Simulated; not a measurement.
**Ag(110) / 4.5 Å / 1 layer Pt(110) / 4.5 Å / Ag(110) under bias**

Does scattering inside the middle film matter for Ag(110) / 4.5 Å / 1 layer Pt(110) / 4.5 Å / Ag(110)?

Calculated with an electronic-structure code; plane-wave DFT, PBE, PAW files; density and current solved under bias between two reservoirs (Landauer), atoms on ideal sites.

### 1. Set-up

The cell holds 35 atoms: 34 Ag and 1 Pt. Its edges and angles: a = 2.889 Å, b = 4.086 Å, c = 69.230 Å, α = 90.0°, β = 90.0°, γ = 90.0°. It derives from Ag and Pt. Regions: left lead, 17 atoms (17 Ag); right lead, 17 atoms (17 Ag); film, 1 atom (1 Pt). Vacuum lies along c.

### 2. With a voltage probe of 100 meV

The density is solved on a 7×5 mesh with one point along the slab's normal, since vacuum closes the cell; the transmission takes a finer 12×10 mesh, because tunnelling weighs small parts of the zone. The current is taken at 300 K, and the energy step of 0.036 eV resolves that Fermi function; the density is filled with the wider smearing of 0.1 eV, which the coarser mesh needs. The outer part of each lead acts as a reservoir. The middle film gets a voltage probe: a level width of 0.1 eV and a Fermi level of its own, at which no net current enters it.

Contents of input.yaml:

```yaml
crystal:
  lattice:
    - [2.8893797293, 0.0, 0.0]
    - [0.0, 4.0862, 0.0]
    - [0.0, 0.0, 69.2300756686]
  atoms:
    - { symbol: Ag, position: [0.0, 0.0, 0.1011121241] }
    - { symbol: Ag, position: [0.5, 0.5, 0.1219800756] }
    - { symbol: Ag, position: [0.0, 0.0, 0.1428480272] }
    - { symbol: Ag, position: [0.5, 0.5, 0.1637159787] }
    - { symbol: Ag, position: [0.0, 0.0, 0.1845839303] }
    - { symbol: Ag, position: [0.5, 0.5, 0.2054518818] }
    - { symbol: Ag, position: [0.0, 0.0, 0.2263198333] }
    - { symbol: Ag, position: [0.5, 0.5, 0.2471877849] }
    - { symbol: Ag, position: [0.0, 0.0, 0.2680557364] }
    - { symbol: Ag, position: [0.5, 0.5, 0.288923688] }
    - { symbol: Ag, position: [0.0, 0.0, 0.3097916395] }
    - { symbol: Ag, position: [0.5, 0.5, 0.3306595911] }
    - { symbol: Ag, position: [0.0, 0.0, 0.3515275426] }
    - { symbol: Ag, position: [0.5, 0.5, 0.3723954942] }
    - { symbol: Ag, position: [0.0, 0.0, 0.3932634457] }
    - { symbol: Ag, position: [0.5, 0.5, 0.4141313973] }
    - { symbol: Ag, position: [0.0, 0.0, 0.4349993488] }
    - { symbol: Pt, position: [0.5, 0.5, 0.5] }
    - { symbol: Ag, position: [0.0, 0.0, 0.5650006512] }
    - { symbol: Ag, position: [0.5, 0.5, 0.5858686027] }
    - { symbol: Ag, position: [0.0, 0.0, 0.6067365543] }
    - { symbol: Ag, position: [0.5, 0.5, 0.6276045058] }
    - { symbol: Ag, position: [0.0, 0.0, 0.6484724574] }
    - { symbol: Ag, position: [0.5, 0.5, 0.6693404089] }
    - { symbol: Ag, position: [0.0, 0.0, 0.6902083605] }
    - { symbol: Ag, position: [0.5, 0.5, 0.711076312] }
    - { symbol: Ag, position: [0.0, 0.0, 0.7319442636] }
    - { symbol: Ag, position: [0.5, 0.5, 0.7528122151] }
    - { symbol: Ag, position: [0.0, 0.0, 0.7736801667] }
    - { symbol: Ag, position: [0.5, 0.5, 0.7945481182] }
    - { symbol: Ag, position: [0.0, 0.0, 0.8154160697] }
    - { symbol: Ag, position: [0.5, 0.5, 0.8362840213] }
    - { symbol: Ag, position: [0.0, 0.0, 0.8571519728] }
    - { symbol: Ag, position: [0.5, 0.5, 0.8780199244] }
    - { symbol: Ag, position: [0.0, 0.0, 0.8988878759] }
kpoints:
  mp_grid: { grid: [7, 5, 1] }
hamiltonian:
  xc: pbe
scf:
  occupations: { method: fermi_dirac, width: 0.1 }
  max_iter: 80
output:
  current_voltage:
    leads: [[7, 9], [25, 27]]
    bias: [0.5]
    kmesh: [12, 10]
    de: 0.036
    electrode_ends: [16, 18]
    voltage_probe: { sites: [17, 17], broadening: 0.1 }
  write_potential: true
  write_density: true
  volumetric_format: npy
```

Command:

```bash
$ dft run input.yaml --threads 4 --pin off --max-ram 15360MiB --backend cpu --events-out ev --progress --plain --runs-dir out
```

Numbers of over 12 decimals in the logs are rounded to 6 here.

What it wrote:

```text
Engine: dft, aarch64-unknown-linux-gnu
Pseudopotentials: kind: paw
Pseudopotential: Ag, paw, valence charge 19, recommended cutoff 420 eV (normal), Ag.paw
Pseudopotential: Pt, paw, valence charge 18, recommended cutoff 420 eV (normal), Pt.paw
Functional definition: PBE
  parameter kappa = 0.804
  parameter beta = 0.066725
  exchange = pbe_x(kappa = kappa, mu = beta*pi^2/3)
  correlation = pbe_c(beta = beta)
Crystal: 35 atoms, lattice volume = 817.371 Å³
Basis set: ecut = 420 eV, 15975 PW (Γ)
Bands: 399, of which v1, the nominal top of the filled ones, is band 332 counted from 1 (331 counted from 0)
Symmetry: 8 space group operations
Space group: Pmmm (ITA 47), of the structure as read, at distance tolerance 9.3e-5 Å
k-points: 12 of 35
Non-local potential: Ag, projectors of the file, l = 0: 3, l = 1: 2, l = 2: 2, l = 3: 1
Non-local potential: Pt, projectors of the file, l = 0: 3, l = 1: 2, l = 2: 2, l = 3: 1
PAW form: soft (Blöchl's): semilocal exchange-correlation on the pseudo side does not see the compensation charge
PAW one-centre angular grid: Ag, 590 points (default); XC on 64 Gauss nodes
PAW one-centre angular grid: Pt, 590 points (default); XC on 64 Gauss nodes
Initial density: superposition of atomic densities (neutral atoms: chi_scale 0, normalization atom), corrected by the library's trained network
Initial wavefunctions: pseudopotential atomic-orbital guess
Functional: x = pbe(κ = 0.804, μ = 0.219515), c = pbe(β = 0.066725)
SCF iter   1: F=—  HF=-270596.950255 eV  |F-HF|=—  |Δ(HF+E_count)|=         —  Δρ=1.52e-2  dr2=7.40e1  ethr=1.77e-3  ⟨swp⟩=5.8  Hψ=16523  notcnv=0  defer=234
preconditioner: auto → LDOS  [metal: Δε(μ)=0.147 eV  Ē_g=9.964 eV  σ=0.100 eV  W_gap=0.35  n_scr=218 (ndim 8)  ℏωp=25.5 eV  f_vac=0.244  D(μ)=8.18/eV (n_scr^D=28)  β→1.0]
SCF iter   2: F=—  HF=-270633.868316 eV  |F-HF|=—  |Δ(HF+E_count)|=    3.69e1  Δρ=1.28e-1  dr2=4.64e3  ethr=1.77e-3  ⟨swp⟩=3.2  Hψ=9418  notcnv=0  defer=480  recentre
SCF iter   3: F=—  HF=-270596.363757 eV  |F-HF|=—  |Δ(HF+E_count)|=    3.75e1  Δρ=1.17e-2  dr2=4.21e1  ethr=1.77e-3  ⟨swp⟩=2.3  Hψ=9707  notcnv=0  defer=291
SCF iter   4: F=—  HF=-270596.146935 eV  |F-HF|=—  |Δ(HF+E_count)|=   2.17e-1  Δρ=9.62e-3  dr2=7.74e0  ethr=1.77e-3  ⟨swp⟩=1.2  Hψ=5520  notcnv=0  defer=348
SCF iter   5: F=—  HF=-270596.082814 eV  |F-HF|=—  |Δ(HF+E_count)|=   6.41e-2  Δρ=2.80e-3  dr2=6.61e-2  ethr=1.17e-3  ⟨swp⟩=1.0  Hψ=5194  notcnv=0  defer=428
SCF iter   6: F=—  HF=-270596.080435 eV  |F-HF|=—  |Δ(HF+E_count)|=   2.38e-3  Δρ=2.91e-3  dr2=9.91e-1  ethr=9.96e-6  ⟨swp⟩=2.0  Hψ=8565  notcnv=0  defer=441
SCF iter   7: F=—  HF=-270596.075424 eV  |F-HF|=—  |Δ(HF+E_count)|=   5.01e-3  Δρ=1.58e-3  dr2=4.59e-1  ethr=9.96e-6  ⟨swp⟩=2.0  Hψ=6049  notcnv=0  defer=441
SCF iter   8: F=—  HF=-270596.074233 eV  |F-HF|=—  |Δ(HF+E_count)|=   1.19e-3  Δρ=9.91e-4  dr2=1.19e-1  ethr=9.96e-6  ⟨swp⟩=2.0  Hψ=4497  notcnv=0  defer=441
SCF iter   9: F=—  HF=-270596.073568 eV  |F-HF|=—  |Δ(HF+E_count)|=   6.65e-4  Δρ=4.63e-4  dr2=3.62e-2  ethr=9.96e-6  ⟨swp⟩=1.0  Hψ=5201  notcnv=0  defer=457
SCF iter  10: F=—  HF=-270596.073391 eV  |F-HF|=—  |Δ(HF+E_count)|=   1.77e-4  Δρ=6.30e-5  dr2=1.43e-4  ethr=5.45e-6  ⟨swp⟩=1.0  Hψ=4228  notcnv=0  defer=457
SCF iter  11: F=—  HF=-270596.073361 eV  |F-HF|=—  |Δ(HF+E_count)|=   2.98e-5  Δρ=1.57e-5  dr2=2.09e-6  ethr=2.16e-8  ⟨swp⟩=2.1  Hψ=6598  notcnv=0  defer=457
SCF iter  12: F=—  HF=-270596.073549 eV  |F-HF|=—  |Δ(HF+E_count)|=   1.88e-4  Δρ=5.07e-6  dr2=2.21e-7  ethr=3.15e-10  ⟨swp⟩=2.2  Hψ=8124  notcnv=0  defer=457
SCF iter  13: F=-270596.073549 eV  HF=-270596.073549 eV  |F-HF|=5.56e-8  |Δ(HF+E_count)|=   2.64e-8  Δρ=1.49e-6  dr2=6.78e-8  ethr=1.51e-11  ⟨swp⟩=12.9  Hψ=20147  notcnv=0
SCF 1 converged in 13 iterations: F = -270596.073549 eV  dr2 = 6.78e-8
  greatest PAW one-centre occupation: 1.000 electrons in one spin orbital (limit 2), on the Ag atom at site 27 (counted from 0), in its partial waves of l = 0
bias +0 V, iteration  1: dr2 7.34e-2 eV, mean Fermi level 11.5477 eV
bias +0 V, iteration  2: dr2 1.12e-2 eV, mean Fermi level 11.5460 eV
bias +0 V, iteration  3: dr2 7.24e-4 eV, mean Fermi level 11.5481 eV
bias +0 V, iteration  4: dr2 4.28e-5 eV, mean Fermi level 11.5492 eV
bias +0 V, iteration  5: dr2 7.63e-6 eV, mean Fermi level 11.5496 eV
bias +0 V, iteration  6: dr2 8.20e-7 eV, mean Fermi level 11.5498 eV
bias +0 V, iteration  7: dr2 6.09e-8 eV, mean Fermi level 11.5499 eV
transmission: 152 of 1512 steps passed
transmission: 304 of 1512 steps passed
[...]
transmission: 1512 of 1512 steps passed
bias +0.5 V, iteration  1: dr2 6.43e1 eV, mean Fermi level 11.5425 eV
bias +0.5 V, iteration  2: dr2 1.05e1 eV, mean Fermi level 11.5436 eV
bias +0.5 V, iteration  3: dr2 9.90e-2 eV, mean Fermi level 11.5488 eV
bias +0.5 V, iteration  4: dr2 1.15e-2 eV, mean Fermi level 11.5484 eV
bias +0.5 V, iteration  5: dr2 1.56e-3 eV, mean Fermi level 11.5487 eV
bias +0.5 V, iteration  6: dr2 9.99e-5 eV, mean Fermi level 11.5487 eV
bias +0.5 V, iteration  7: dr2 1.14e-5 eV, mean Fermi level 11.5488 eV
bias +0.5 V, iteration  8: dr2 3.14e-7 eV, mean Fermi level 11.5489 eV
bias +0.5 V, iteration  9: dr2 1.15e-7 eV, mean Fermi level 11.5489 eV
bias +0.5 V, iteration 10: dr2 8.26e-9 eV, mean Fermi level 11.5489 eV
transmission: 152 of 1512 steps passed
transmission: 304 of 1512 steps passed
[...]
transmission: 1512 of 1512 steps passed
bias +0.5 V, iteration  1: dr2 1.77e0 eV, mean Fermi level 11.5728 eV
bias +0.5 V, iteration  2: dr2 1.07e-1 eV, mean Fermi level 11.5597 eV
bias +0.5 V, iteration  3: dr2 1.88e-3 eV, mean Fermi level 11.5553 eV
bias +0.5 V, iteration  4: dr2 1.19e-4 eV, mean Fermi level 11.5550 eV
bias +0.5 V, iteration  5: dr2 1.34e-5 eV, mean Fermi level 11.5550 eV
bias +0.5 V, iteration  6: dr2 1.72e-5 eV, mean Fermi level 11.5550 eV
bias +0.5 V, iteration  7: dr2 2.78e-6 eV, mean Fermi level 11.5550 eV
bias +0.5 V, iteration  8: dr2 1.36e-7 eV, mean Fermi level 11.5550 eV
bias +0.5 V, iteration  9: dr2 7.20e-9 eV, mean Fermi level 11.5550 eV
transmission: 152 of 1512 steps passed
transmission: 304 of 1512 steps passed
[...]
transmission: 1512 of 1512 steps passed
bias +0.5 V, iteration  1: dr2 3.43e-1 eV, mean Fermi level 11.5446 eV
bias +0.5 V, iteration  2: dr2 5.57e-2 eV, mean Fermi level 11.5487 eV
bias +0.5 V, iteration  3: dr2 8.33e-4 eV, mean Fermi level 11.5521 eV
bias +0.5 V, iteration  4: dr2 8.28e-5 eV, mean Fermi level 11.5521 eV
bias +0.5 V, iteration  5: dr2 2.88e-5 eV, mean Fermi level 11.5522 eV
bias +0.5 V, iteration  6: dr2 2.22e-6 eV, mean Fermi level 11.5522 eV
bias +0.5 V, iteration  7: dr2 5.07e-7 eV, mean Fermi level 11.5522 eV
bias +0.5 V, iteration  8: dr2 2.41e-8 eV, mean Fermi level 11.5522 eV
transmission: 152 of 1512 steps passed
transmission: 304 of 1512 steps passed
[...]
transmission: 1512 of 1512 steps passed
WARN: The output density's exchange-correlation potential varies sharply where the density is thin. Do not read a vacuum level from v_tot or v_xc, or from such a field of the output density. On a cell that repeats whose density bears no net charge and no dipole along the vacuum's axis use v_es (v_loc + v_h of the components); under efield.dipole_correction with no amplitude use v_es + v_field, which holds any externa [...]
SCF converged after 13 iterations
Free energy (F): -270596.073549 eV
Harris-Foulkes:  -270596.073549 eV  (|F-HF|=5.56e-8)
Internal energy: -270595.694060 eV  (E = F + TS)
E sigma→0 (E₀):  -270595.883804 eV
Entropy (-TS):   -0.379489 eV (-10.843 meV/atom)
Fermi energy:    11.541139 eV
--- Per-component energies (eV) ---
  E_band       = -12005.422979
  E_kinetic    = 18568.015682
  E_local      = -1018987.385744  (includes V_loc(G=0)·N_el)
  E_nonlocal   = 2923.845795
  E_hartree    = 504028.978442
  E_xc         = -6542.529932
  E_vxc        = -8282.371690  (∫ρ·V_xc dr)
  E_paw        = -142125.527198  (= ΣΔE_a)
  E_vpaw       = -14285.495497  (= ΣTr[D̂ρ^β])
  E_aug_tail   = 0.011315  (compensation charges beyond the density's cutoff)
  E_ewald      = 371538.897581
  E_smearing   = -0.379489  (= −TS)
  E_closure    = -0.000000  (closes the sum)
  Σ components = -270596.073549   (vs F -270596.073549, Δ=0.00e0)
--- Band table (eV; the first three rows and the last of 12) ---
  k-point 0: bands = [... 328 lower, 10.5610, 10.5803, 10.8502, 11.0168, 11.5046, 11.5795, 11.7012, 11.7328, ... 63 higher]
  k-point 1: bands = [... 328 lower, 10.6812, 10.6844, 10.8895, 10.9139, 11.2632, 11.2637, 11.6187, 11.6351, ... 63 higher]
  k-point 2: bands = [... 328 lower, 9.3968, 9.6661, 9.6669, 10.0487, 10.0493, 10.3290, 10.3341, 10.6142, ... 63 higher]
  k-point 11: bands = [... 328 lower, 12.4343, 12.7491, 12.7493, 13.1154, 13.1164, 13.4404, 13.4408, 13.8327, ... 63 higher]
--- Current–voltage curve ---
  leads      : [7, 9] from 7.00 to 30.12 and [25, 27] from 39.12 to 62.23 Å, reservoirs outside 21.71 and 47.52
  electrodes : end at 30.12 and 39.12 Å
  density    : 419 bands, filled at a thermal energy of 1.000e-1 eV; current at 300 K
  bias (V)   current (A)   every other point   every other energy   edges, levels   drop (V)   electrons moved   misfit (meV)   iterations
        +0      0.0000e0            0.0000e0             0.0000e0        0.0000e0     +0.000            0.00e0           65.5   7
      +0.5     1.5743e-6           1.6607e-6            1.5745e-6      1.3669e-10     +0.483           6.72e-3           66.9   27
  At 0 V the conductance is 3.3377e-6 S, 2.8270e13 S/m².
```

Run time: 34 min. Hardware: 4 threads of Arm Neoverse V1, shared host; peak memory 9.1 GiB; 2.1 h of CPU time.

This step gave:

| Item | Value |
| --- | --- |
| free energy | -270596.0735 eV |
| energy at zero smearing | -270595.8838 eV |
| Fermi energy | 11.54 eV |
| conductance at 0 V | 2.83e13 S/m² |
| conductance at 0 V per cell | 0.04308 G₀ |
| current at 0.5 V | 1.57e-6 A |
| voltage drop at 0.5 V | 0.4830 V |
| cell area | 11.81 Å² |
| I/V at the lowest positive bias, per cell | 0.04064 G₀ |

Cell area 11.807 Å². Table of current through one cell, I by bias:

| bias (V) | current through one cell, I (μA) |
| --- | --- |
| 0.000 | 0 |
| 0.500 | 1.57 |

Curves for up to five of the biases; the window between the two Fermi levels is ±V/2. Table of transmission per spin, zone mean by energy, zero at the mean Fermi level; read off at these points:

| energy (eV) | 0 V | 0.5 V |
| --- | --- | --- |
| -0.540 | - | 0.0263 |
| -0.504 | - | 0.0225 |
| -0.468 | - | 0.0226 |
| -0.432 | - | 0.0203 |
| -0.396 | - | 0.0178 |
| -0.360 | - | 0.0142 |
| -0.324 | - | 0.0139 |
| -0.288 | 0.0151 | 0.0148 |
| -0.252 | 0.0136 | 0.0117 |
| -0.216 | 0.0139 | 0.0129 |
| -0.180 | 0.0128 | 0.0130 |
| -0.144 | 0.0132 | 0.0123 |
| -0.108 | 0.0134 | 0.0126 |
| -0.072 | 0.0133 | 0.0121 |
| -0.036 | 0.0130 | 0.0117 |
| 0.000 | 0.0125 | 0.0115 |
| 0.036 | 0.0117 | 0.0124 |
| 0.072 | 0.0123 | 0.0123 |
| 0.108 | 0.0131 | 0.0129 |
| 0.144 | 0.0136 | 0.0139 |
| 0.180 | 0.0131 | 0.0120 |
| 0.216 | 0.0127 | 0.0118 |
| 0.252 | 0.0125 | 0.0122 |
| 0.288 | 0.0122 | 0.0121 |
| 0.324 | - | 0.0123 |
| 0.360 | - | 0.0117 |
| 0.396 | - | 0.0108 |
| 0.432 | - | 0.0106 |
| 0.468 | - | 0.0101 |
| 0.504 | - | 0.0103 |
| 0.540 | - | 0.0101 |

The open channels of the leads at 0 V, zone mean by energy, zero at the Fermi level:

| energy (eV) | channels left | channels right |
| --- | --- | --- |
| -0.288 | 1.41 | 1.41 |
| -0.252 | 1.39 | 1.39 |
| -0.216 | 1.41 | 1.41 |
| -0.180 | 1.38 | 1.38 |
| -0.144 | 1.41 | 1.41 |
| -0.108 | 1.38 | 1.38 |
| -0.072 | 1.44 | 1.44 |
| -0.036 | 1.44 | 1.44 |
| 0.000 | 1.41 | 1.41 |
| 0.036 | 1.38 | 1.38 |
| 0.072 | 1.41 | 1.41 |
| 0.108 | 1.41 | 1.41 |
| 0.144 | 1.41 | 1.41 |
| 0.180 | 1.41 | 1.41 |
| 0.216 | 1.44 | 1.44 |
| 0.252 | 1.44 | 1.44 |
| 0.288 | 1.41 | 1.41 |

Hartree potential energy less that at 0 V, planar mean, 0.5 V against z:

| z (Å) | Hartree potential energy less that at 0 V, planar mean, 0.5 V (eV) |
| --- | --- |
| 0.0 | -0.00118 |
| 2.5 | 0.112 |
| 5.0 | 0.220 |
| 7.5 | 0.251 |
| 10.0 | 0.251 |
| 12.5 | 0.249 |
| 15.0 | 0.247 |
| 17.5 | 0.247 |
| 20.0 | 0.247 |
| 22.5 | 0.246 |
| 25.0 | 0.247 |
| 27.5 | 0.246 |
| 30.0 | 0.243 |
| 32.5 | 0.0395 |
| 35.0 | -0.0415 |
| 37.5 | -0.156 |
| 40.0 | -0.228 |
| 42.5 | -0.234 |
| 45.0 | -0.238 |
| 47.5 | -0.238 |
| 50.0 | -0.238 |
| 52.5 | -0.240 |
| 55.0 | -0.243 |
| 57.5 | -0.245 |
| 60.0 | -0.245 |
| 62.5 | -0.245 |
| 65.0 | -0.190 |
| 67.5 | -0.0795 |

The biased cycles converged, and the potential of a lead differs from one period to the next by at most 67 meV, more than the few hundredths of an eV wanted.

By hand: at 0.5 V the transmission averages 0.0124 per spin between −V/2 and V/2, so I ≈ G0 T V = 7.748×10⁻⁵ S × 0.0124 × 0.5 V = 4.8e-7 A, against 1.6e-6 A from the program's sum. The listed transmission is the coherent part alone; the rest of the current passes by way of the voltage probe.

(Part 1 of 2 ends here.)

[Logs are printed without paths, hosts, clocks, repeated set-up lines and the standing remarks that a program may print on its own settings, such as how far it seeks lower states.]

[Hosts, paths, dates, database ids (printed as entryN), source tags and the programs' standing remarks are cut or masked in the printed files.]
